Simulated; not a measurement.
## CsPbCl3 (model cell, started as cubic perovskite with Pb in the octahedra), mode at q = (-0.5, -0.5, -0.5) of 47.9i cm⁻¹, pattern of space group no. 167: energy from the parent against largest atomic shift, fitted and tested on a withheld row

System: CsPbCl3 (model cell, started as cubic perovskite with Pb in the octahedra), mode at q = (-0.5, -0.5, -0.5) of 47.9i cm⁻¹, pattern of space group no. 167, 2 Cs, 2 Pb and 6 Cl in the cell. Cell as run: a = 7.946, b = 7.946, c = 7.946 Å, angles 90.0, 60.0, 60.0°, 10 atoms. From the study “CsPbCl3 (model cell, started as cubic perovskite with Pb in the octahedra): a soft mode frozen in”.

Method: DFT PBEsol, scalar-relativistic, plane waves, PAW; PAW set soft_1. Settings shared by all rows: cutoff 420 eV. Each path keeps the symmetry of its pattern, so a lower phase may lie along a pattern not tried. Spin-orbit coupling is left out, which can matter for the heavy elements here. The starting cell was built on a prototype and not taken from a measurement, so the phase need not exist.

The table, with one value held back:

| largest atomic shift (Å) | energy from the parent (meV/atom) |
| --- | --- |
| 0 | 0.00 |
| 0.04 | -0.14 |
| 0.08 | -0.57 |
| 0.14 | -1.68 |
| 0.22 | -3.89 |
| 0.32 | -7.15 |
| 0.45 | -10.17 |
| 0.6 | ? |

Q: What energy from the parent should the row at largest atomic shift = 0.6 Å hold? Fit a suitable law to the other rows.

**Law.** Measured from the parent, where it is zero, the energy is expanded in even powers of the amplitude, as for a mode whose two signs are alike. In symbols, E = c2 u² + c4 u⁴ + c6 u⁶, with energy from the parent in meV/atom.

**Fit.** Least squares on 6 rows gives c2 = -89.7013, c4 = 193.161 and c6 = 8.8821.

| largest atomic shift (Å) | computed | fit | computed − fit |
| --- | --- | --- | --- |
| 0.04 | -0.14 | -0.143 | 0.003 |
| 0.08 | -0.57 | -0.566 | -0.004 |
| 0.14 | -1.68 | -1.684 | 0.004 |
| 0.22 | -3.89 | -3.888 | -0.002 |
| 0.32 | -7.15 | -7.150 | 0.000 |
| 0.45 | -10.17 | -10.170 | 0.000 |

The quadratic term is negative, so the parent is unstable along this mode; the fit's minimum lies at u = 0.478 Å, 10.3 meV/atom down.

**Prediction.** At largest atomic shift = 0.6 Å the law predicts -6.844 meV/atom. The computed value is -6.79 meV/atom, 0.054 above the prediction (0.8 % of it). The row lies beyond the fitted rows, so this is an extrapolation. The miss is 20 times the rms residual of the fit, 0.003.

Wall times in the study that this comes from, which may hold more runs than are used here (PBEsol, CsPbCl3, cutoff 420 eV), all on 4 threads of Intel Xeon Platinum 8375C at 2.90GHz (Ice Lake), shared host:

| run | atoms | k-mesh | q-mesh | runs | wall time |
| --- | --- | --- | --- | --- | --- |
| SCF | 5 | 4×4×4 | – | 1 | 2.8 s |
| cell relaxation | 5 | 6×6×6 | – | 2 | 4 to 7.4 s each |
| DFPT phonons | 5 | 6×6×6 | – | 1 | 96 s |
| cell relaxation | 5 | 8×8×8 | – | 1 | 4.7 s |
| DFPT phonons | 5 | 8×8×8 | – | 1 | 2.8 min |
| DFPT phonons | 5 | 8×8×8 | 2×2×2 | 1 | 5.5 min |
| SCF | 10 | 6×6×6 | – | 16 | 5.9 to 18 s each |
| cell relaxation | 10 | 6×6×6 | – | 2 | 20 to 60 s each |
| DFPT phonons | 10 | 6×6×6 | – | 1 | 17 min |

[Hosts, paths, dates, database ids (printed as entryN), source tags and the programs' standing remarks are cut or masked in the printed files.]
